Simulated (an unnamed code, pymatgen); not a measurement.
# Powder indexing, worked

The list is the powder pattern of one crystalline phase, taken with neutrons of λ = 1.594 Å. It contains Zr, Na and H.

Simulated with pymatgen: kinematic powder neutron diffraction, constant wavelength, bound coherent scattering lengths of natural elements, Lorentz factor 1/(sin² θ cos θ), nuclear scattering alone; isotropic B of 0.88 Å² (Zr), 1.23 Å² (Na) and 1.76 Å² (H). Listed are lines of intensity 2 or more between 10° and 80°.

| 2θ (°) | d (Å) | I |
| --- | --- | --- |
| 34.007 | 2.7254 | 100.0 |
| 35.209 | 2.6352 | 82.6 |
| 38.218 | 2.4346 | 48.2 |
| 48.858 | 1.9272 | 9.1 |
| 49.023 | 1.9211 | 18.3 |
| 49.921 | 1.8886 | 14.4 |
| 52.391 | 1.8055 | 14.2 |
| 61.642 | 1.5556 | 56.2 |
| 63.945 | 1.5052 | 4.0 |
| 67.417 | 1.4361 | 7.6 |
| 71.587 | 1.3627 | 4.8 |
| 72.112 | 1.3541 | 5.9 |
| 72.436 | 1.3489 | 15.0 |
| 74.442 | 1.3176 | 28.8 |

Find the lattice, the cell and the symmetry.

The lines index on tetragonal axes, where 1/d² = (h² + k²)/a² + l²/c². Least squares over the listed lines gives 1/a² = 0.067314 and 1/c² = 0.008521 Å⁻².

```
2θ (°)  1/d² obs  hkl  1/d² calc
34.007   0.13463  110    0.13463
35.209   0.14400  103    0.14401
38.218   0.16871  112    0.16871
48.858   0.26926  200    0.26926
49.023   0.27097  114    0.27097
49.921   0.28035  105    0.28035
52.391   0.30677  006    0.30677
61.642   0.41327  213    0.41326
63.945   0.44140  116    0.44140
67.417   0.48486  107    0.48486
71.587   0.53851  220    0.53851
72.112   0.54537  008    0.54537
72.436   0.54961  215    0.54961
74.442   0.57602  206    0.57603
```

Cell: a = 3.8543 Å, c = 10.8329 Å; volume 160.9 Å³.

All indices obey h+k+l=2n, so the lattice is body-centred (I). The space group sets no further condition on zones or rows. Absences alone leave I4, I-4, I4/m, I422, I4mm, I-4m2, I-42m and I4/mmm; intensities must choose among them.

The lines alone don't give the cell's content. In the model, 2 formula units of NaZr2H2 fill the cell, 16.1 Å³ a site, density 4.28 g/cm³.

The pattern was computed from this structure, NaZr₂H₂, I4/mmm (no. 139):

| site | atom | x | y | z |
| --- | --- | --- | --- | --- |
| 4e | Zr | 0 | 0 | 0.3117 |
| 2a | Na | 0 | 0 | 0 |
| 4d | H | 1/2 | 0 | 1/4 |

The structure is made up (other elements in a known structure type) and was relaxed with DFT (PBEsol) in that symmetry; it need not be stable.

What the underlying runs cost (NaZr2H2), all on 4 threads of Intel Xeon Platinum 8488C (Sapphire Rapids), shared host:

| program | run | level | atoms | k-mesh | cutoff | wall time |
| --- | --- | --- | --- | --- | --- | --- |
| pymatgen | neutron powder pattern | – | – | – | – | 1.8 s |
| unnamed code | cell relaxation | PBEsol | 5 | 10×10×10 | 420 eV | 29 s |

[Logs are printed without paths, hosts, clocks, repeated set-up lines and the standing remarks that a program may print on its own settings, such as how far it seeks lower states.]

[A formula made up here can match a known compound.]
